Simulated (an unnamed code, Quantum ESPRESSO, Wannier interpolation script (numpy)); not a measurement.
**1 ML Ni on Pt(111), fcc site, 1 substrate layers: anisotropy of the anomalous Hall effect**

The moments of 1 ML Ni on Pt(111), fcc site, 1 substrate layers are set along different axes. Does the Hall vector follow them, and does its size change?

Calculated with the unnamed code; PBE, plane waves, spinors with spin–orbit coupling; Wannier interpolation.

Report form: the programs' logs are mostly left out.

## Step 1: The structure

The cell holds 2 atoms: 1 Pt and 1 Ni. Cell: a = 2.773 Å, b = 2.773 Å, c = 16.082 Å, α = 90.0°, β = 90.0°, γ = 120.0°. pseudomorphic film on a typed substrate lattice, hard-sphere layer spacings, unrelaxed, 14 A of vacuum. Vacuum lies along c.

As a file:

```cif
data_structure
_symmetry_space_group_name_H-M 'P 1'
_symmetry_Int_Tables_number 1
_cell_length_a 2.7731
_cell_length_b 2.7731
_cell_length_c 16.0822
_cell_angle_alpha 90.000
_cell_angle_beta 90.000
_cell_angle_gamma 120.000
_cell_volume 107.11
loop_
_atom_site_label
_atom_site_type_symbol
_atom_site_fract_x
_atom_site_fract_y
_atom_site_fract_z
_atom_site_occupancy
Pt1 Pt 0.00000 0.00000 0.43527 1
Ni2 Ni 0.66667 0.33333 0.56473 1
```

 

## Step 2: SCF on spinors, the unnamed code

Anomalous and spin Hall currents need spin–orbit coupling here, so the states are spinors from the start. The run fixes the density and the energy scale for the windows of the Wannier step. With the coupling on, the direction of the moments lowers the symmetry and decides which components may be finite. A path through the zone is solved too, as a test for the model.

Starting order: parallel moments, majority spin along (0.00, 0.00, 1.00).

input.yaml reads:

```yaml
crystal:
  lattice:
    - [2.773131, 0.0, 0.0]
    - [-1.386566, 2.401602, 0.0]
    - [0.0, 0.0, 16.082169]
  atoms:
    - { symbol: Pt, position: [0.0, 0.0, 0.435265] }
    - { symbol: Ni, position: [0.666667, 0.333333, 0.564735], spin: 1.0, spin_axis: [0.0, 0.0, 1.0] }
kpoints:
  mp_grid: { grid: [9, 9, 1] }
  band_path:
    path:
      - [0.0, 0.0, 0.0]
      - [0.4999999692, -7.91e-08, 0.0]
      - [0.3333333128, 0.3333332748, 0.0]
      - [0.0, 0.0, 0.0]
    npoints: 15
scf:
  occupations: { method: fermi_dirac, width: 0.05 }
  n_extra_bands: 18
  max_iter: 120
hamiltonian:
  xc: pbe
  pseudopotentials: { kind: nc_fr }
magnetization:
  noncollinear: true
  spin_orbit: true
basis:
  ecutwfc: 1070.0
output:
  write_bands: true
  eigenvalues: true
checkpoint:
  write: ck
```

The run is started by

```bash
$ dft run input.yaml --threads 2 --pin off --max-ram 6144MiB --backend cpu --events-out ev --progress --plain --runs-dir out
```

Wall time 2.6 min (2 threads of Arm Neoverse V2, shared host); peak memory 1.4 GiB; 5.1 min of CPU time.

This step gave:

* Fermi energy: 1.375 eV
* magnetization: 1.078 μB

The run ends ferromagnetic, in the typed pattern.

The cutoff lies under the one recommended for these potentials, to save time; total energies need not be converged at it.

## Step 3: The Wannier set

Hall sums need up to millions of k-points, far too many to solve directly. Wannier functions carry the Hamiltonian from a coarse mesh to any point. States in the frozen window are kept exactly on the mesh, and the wide outer window gives the s and p orbitals states to project on.

Trial orbitals: Pt 6s, Pt 6p, Pt 5d, Ni 4s, Ni 4p and Ni 3d (36 spinor functions). The windows are counted from the Fermi energy of the run before: outer to 38.0 eV above it, frozen to 3.0 eV.

input.yaml, the sections that differ from step 2:

```yaml
kpoints:
  mp_grid: { grid: [9, 9, 1] }
checkpoint:
  read: ck
  post_process_only: true
output:
  wannier:
    kmesh: [6, 6, 1]
    projections:
      - { species: Pt, l: s, shell: 6 }
      - { species: Pt, l: p, shell: 6 }
      - { species: Pt, l: d, shell: 5 }
      - { species: Ni, l: s, shell: 4 }
      - { species: Ni, l: p, shell: 4 }
      - { species: Ni, l: d, shell: 3 }
    seedname: w
    disentanglement:
      window: [-6.78, 39.37]
      frozen_window: [-6.78, 4.37]
      conv_tol: 1.0e-07
      mix: 1.0
    minimise: true
    conv_tol: 1.0e-05
    max_iter: 1500
    write_tb: true
    ahc: { kmesh: [18, 18, 1], sigma_tolerance_s_per_cm: 50.0 }
# crystal, scf, hamiltonian, magnetization, basis: as in step 2
```

Run time: 8.9 min. Hardware: 2 threads; peak memory 2.8 GiB.

Numbers from this step:

| Property | Result |
| --- | --- |
| gauge-invariant spread | 27.28 Å² |
| total spread | 33.79 Å² |
| line searches of the spread | 111 |
| subspace iterations | 1083 |
| mean miss of frozen states between mesh points | 0.01455 eV |

The run warns that some states missed the solver's threshold; the test on the path below shows whether that reached the model.

## Step 4: Sums over the zone

The Berry curvature peaks sharply where spin–orbit coupling splits states near the Fermi energy, so the sum is repeated on finer meshes, and a temperature smooths the occupation step.

A script picks the subspace from the projections, lowers the spread by a short descent, and takes spin and orbital operators from the orthonormalised projections. Pairs of states closer than 0.02 eV are damped in the spin and orbital sums (the key broadening serves the optics alone). Meshes are rounded to multiples of the Wannier mesh, and the results are averaged over the point group, which imposes its zeros and equalities. The tops of the windows are set anew from the energies on the Wannier mesh. The cell holds 16.1 Å along the normal, vacuum included. Logs give S/cm of that cell; tables and results give the sheet's conductance, and components with a current or field along the normal have no meaning. The axis is that of the majority spin, which the programs print as a positive magnetization.

berry.in reads:

```
seed = w
model = projections
fermi_energy = 1.37486
temperature = 300
threads = 2
electrons = 20
moments = 0.000 0.000 0.190  0.000 -0.000 0.869
meshes = 66 66 1  144 144 1  216 216 1
reduce_mesh = true
outer_window = -6.78 39.30
frozen_window = -6.78 4.37
subspace_iterations = 15
spread_steps = 150
start = atomic
broadening = 0.05
plane = -0.5 -0.5 -0.0  1 0 0  0 1 0
plane_points = 61
node_window = 0.2
node_mesh = 14
tight_binding_limit = true
bands_file = bands.tsv
path = 0 0 0  0.49999997 -7.91e-08 0  0.33333331 0.33333327 0  0 0 0
check_window = 1.5
```

The run is started by

```bash
$ python berry.py berry.in
```

The job ended after 44 s (2 threads; peak memory 0.67 GiB; 69 s of CPU time).

The model follows the run's bands within 1.5 eV of the Fermi energy to 9.8 meV r.m.s. and 130 meV at worst, inside the 50 and 400 meV that were set as limits.

On the meshes from coarse to fine the Hall conductance at 300 K reads 1.520, 1.502 and 1.498 e²/h. The last step changes it by under 1 %, so at the Fermi energy the sum has settled for this model.

On the meshes from coarse to fine the spin Hall component z:xy at 300 K reads 1.800, 1.800 and 1.800 (hbar/e) e²/h. The last step changes it by under 1 %, so at the Fermi energy the sum has settled for this model.

T = 300 K, mesh [216, 216, 1]. The anomalous Hall conductivity, xy by shift of the Fermi energy, zero at the neutral filling:

| shift of the Fermi energy (eV) | anomalous Hall conductivity, xy (e²/h) |
| --- | --- |
| -1.50 | -1.64 |
| -1.40 | -0.536 |
| -1.35 | -0.696 |
| -1.25 | -0.256 |
| -1.20 | -0.78 |
| -1.10 | -3.85 |
| -1.00 | -3.39 |
| -0.95 | -1.78 |
| -0.85 | 1.43 |
| -0.75 | -0.608 |
| -0.70 | -1.87 |
| -0.60 | -2.11 |
| -0.55 | -2.80 |
| -0.45 | -3.20 |
| -0.35 | -1.60 |
| -0.30 | -1.45 |
| -0.20 | -1.34 |
| -0.10 | 0.081 |
| -0.05 | 0.902 |
| 0.00 | 1.50 |
| 0.05 | 1.81 |
| 0.10 | 1.78 |
| 0.20 | 2.06 |
| 0.30 | 0.986 |
| 0.35 | 0.481 |
| 0.45 | 0.159 |
| 0.55 | 0.337 |
| 0.60 | 0.454 |
| 0.70 | 0.53 |
| 0.75 | 0.516 |
| 0.85 | 0.445 |
| 0.95 | 0.323 |
| 1.00 | 0.237 |
| 1.10 | 0.153 |
| 1.20 | -0.058 |
| 1.25 | -0.132 |
| 1.35 | -0.099 |
| 1.40 | -0.069 |
| 1.50 | -0.039 |

T = 300 K, mesh [216, 216, 1]. Spin Hall conductivity, z:xy against shift of the Fermi energy, zero at the neutral filling:

| shift of the Fermi energy (eV) | spin Hall conductivity, z:xy ((hbar/e) e²/h) |
| --- | --- |
| -1.50 | 0.589 |
| -1.35 | -0.015 |
| -1.20 | -0.352 |
| -1.05 | -1.17 |
| -0.95 | -0.555 |
| -0.80 | 1.01 |
| -0.65 | 1.40 |
| -0.50 | 0.139 |
| -0.35 | 0.908 |
| -0.20 | 1.53 |
| -0.05 | 1.75 |
| 0.00 | 1.8 |
| 0.05 | 1.82 |
| 0.20 | 2.59 |
| 0.35 | 1.97 |
| 0.50 | 1.72 |
| 0.65 | 1.30 |
| 0.80 | 0.848 |
| 0.95 | 0.523 |
| 1.05 | 0.372 |
| 1.20 | 0.335 |
| 1.35 | 0.42 |
| 1.50 | 0.413 |

## Step 5: Self-consistent run, the unnamed code

The moments are set along another axis, and the chain is run anew.

Starting order: parallel moments, majority spin along (1.00, 0.00, 0.00).

input.yaml, the sections that differ from step 3:

```yaml
crystal:
  lattice:
    - [2.773131, 0.0, 0.0]
    - [-1.386566, 2.401602, 0.0]
    - [0.0, 0.0, 16.082169]
  atoms:
    - { symbol: Pt, position: [0.0, 0.0, 0.435265] }
    - { symbol: Ni, position: [0.666667, 0.333333, 0.564735], spin: 1.0, spin_axis: [1.0, 0.0, 0.0] }
kpoints:
  mp_grid: { grid: [9, 9, 1] }
  band_path:
    path:
      - [0.0, 0.0, 0.0]
      - [0.4999999692, -7.91e-08, 0.0]
      - [0.3333333128, 0.3333332748, 0.0]
      - [0.0, 0.0, 0.0]
    npoints: 15
output:
  write_bands: true
  eigenvalues: true
checkpoint:
  write: ck
# scf, hamiltonian, magnetization, basis: as in step 3
```

The run is started by

```bash
$ dft run input.yaml --threads 2 --pin off --max-ram 6144MiB --backend cpu --events-out ev --progress --plain --runs-dir out
```

Elapsed: 4.8 min, on 2 threads; peak memory 1.7 GiB; 9.5 min of CPU time.

This step gave:

| Quantity | Value |
| --- | --- |
| Fermi energy | 1.371 eV |
| magnetization | 1.079 μB |

The run ends ferromagnetic, in the typed pattern.

## Step 6: Wannier functions

The Wannier step is made anew for this run.

Trial orbitals: Pt 6s, Pt 6p, Pt 5d, Ni 4s, Ni 4p and Ni 3d (36 spinor functions). The windows are counted from the Fermi energy of the run before: outer to 38.0 eV above it, frozen to 3.0 eV.

input.yaml, the sections that differ from step 5:

```yaml
kpoints:
  mp_grid: { grid: [9, 9, 1] }
checkpoint:
  read: ck
  post_process_only: true
output:
  wannier:
    kmesh: [6, 6, 1]
    projections:
      - { species: Pt, l: s, shell: 6 }
      - { species: Pt, l: p, shell: 6 }
      - { species: Pt, l: d, shell: 5 }
      - { species: Ni, l: s, shell: 4 }
      - { species: Ni, l: p, shell: 4 }
      - { species: Ni, l: d, shell: 3 }
    seedname: w
    disentanglement:
      window: [-6.78, 39.37]
      frozen_window: [-6.78, 4.37]
      conv_tol: 1.0e-07
      mix: 0.5
    minimise: true
    conv_tol: 1.0e-05
    max_iter: 1500
    write_tb: true
    ahc: { kmesh: [18, 18, 1], sigma_tolerance_s_per_cm: 25.0 }
# crystal, scf, hamiltonian, magnetization, basis: as in step 5
```

It took 16 min on 2 threads; peak memory 3.1 GiB.

Read from the output:

- gauge-invariant spread: 27.31 Å²
- total spread: 34.48 Å²
- line searches of the spread: 113
- subspace iterations: 357
- mean miss of frozen states between mesh points: 0.01316 eV

The run warns that some states missed the solver's threshold; the test on the path below shows whether that reached the model.

## Step 7: Sums over the zone

The script again builds its own model from the overlaps and sums it.

berry.in reads:

```
seed = w
model = projections
fermi_energy = 1.37096
temperature = 300
threads = 2
electrons = 20
moments = 0.191 0.000 -0.000  0.871 0.000 -0.000
meshes = 54 54 1  108 108 1  162 162 1
reduce_mesh = true
outer_window = -6.78 39.30
frozen_window = -6.78 4.37
subspace_iterations = 15
spread_steps = 150
start = atomic
l_leaves_out = 2 5  # p shells of the metals
broadening = 0.1
plane = -0.5 -0.5 -0.0  1 0 0  0 1 0
plane_points = 61
node_window = 0.2
node_mesh = 14
tight_binding_limit = true
bands_file = bands.tsv
path = 0 0 0  0.49999997 -7.91e-08 0  0.33333331 0.33333327 0  0 0 0
check_window = 1.5
```

The run is started by

```bash
$ python berry.py berry.in
```

It took 51 s on 2 threads; peak memory 0.67 GiB; 84 s of CPU time.

The model follows the run's bands within 1.5 eV of the Fermi energy to 10 meV r.m.s. and 126 meV at worst, inside the 50 and 400 meV that were set as limits.

The magnetic point group allows no Hall current in the plane, so the Hall and Nernst sums vanish at every filling.

## Step 8: Side by side

| run | Hall conductance, xy (e²/h) | Nernst conductance, xy (nA/K) | miss along the path near the Fermi energy, r.m.s. (eV) | core-minutes |
| --- | --- | --- | --- | --- |
| spin along (0.00, 0.00, 1.00) | 1.50 | -2.56 | 0.00977 | 24 |
| spin along (1.00, 0.00, 0.00) | 0 | 0 | 0.0101 | 43 |

## Step 9: Outcome

```
Hall conductance, xy, spin along (0.00, 0.00, 1.00) : 1.50 e²/h
Hall conductance, xy, spin along (1.00, 0.00, 0.00) : 0 e²/h
```

In words: The sheet's Hall conductance is 1.50 e²/h with the spin along the normal and 0 e²/h with it in the plane, where the symmetry of this direction forbids it at every filling. The key l_leaves_out is set in some of the runs alone, so the orbital Hall values in their logs rest on different operators. The free energy is lowest for spin along (1.00, 0.00, 0.00), by 1.8 meV a cell; on these meshes that difference is a rough guide at best. Only the intrinsic part is computed; wherever there are carriers, scattering adds side-jump and skew parts of either sign. The typed magnetic state was kept; it was not shown to be the lowest, and a real sample may order otherwise. The atoms were not relaxed.

[Logs and program files are shortened in this print: banners, set-up blocks, solver, clock and traceback lines can be left out without a mark of their own.]

[Logs are printed without paths, hosts, clocks, repeated set-up lines and the standing remarks that a program may print on its own settings, such as how far it seeks lower states.]

[Hosts, paths, dates, database ids (printed as entryN), source tags and the programs' standing remarks are cut or masked in the printed files.]

[Where a cell is said to come from a database of computed structures, the database is the Materials Project.]

[Lattice constants of own cells that a recipe calls measured were typed without a cited source.]

[This study's Quantum ESPRESSO runs used version 7.5.]
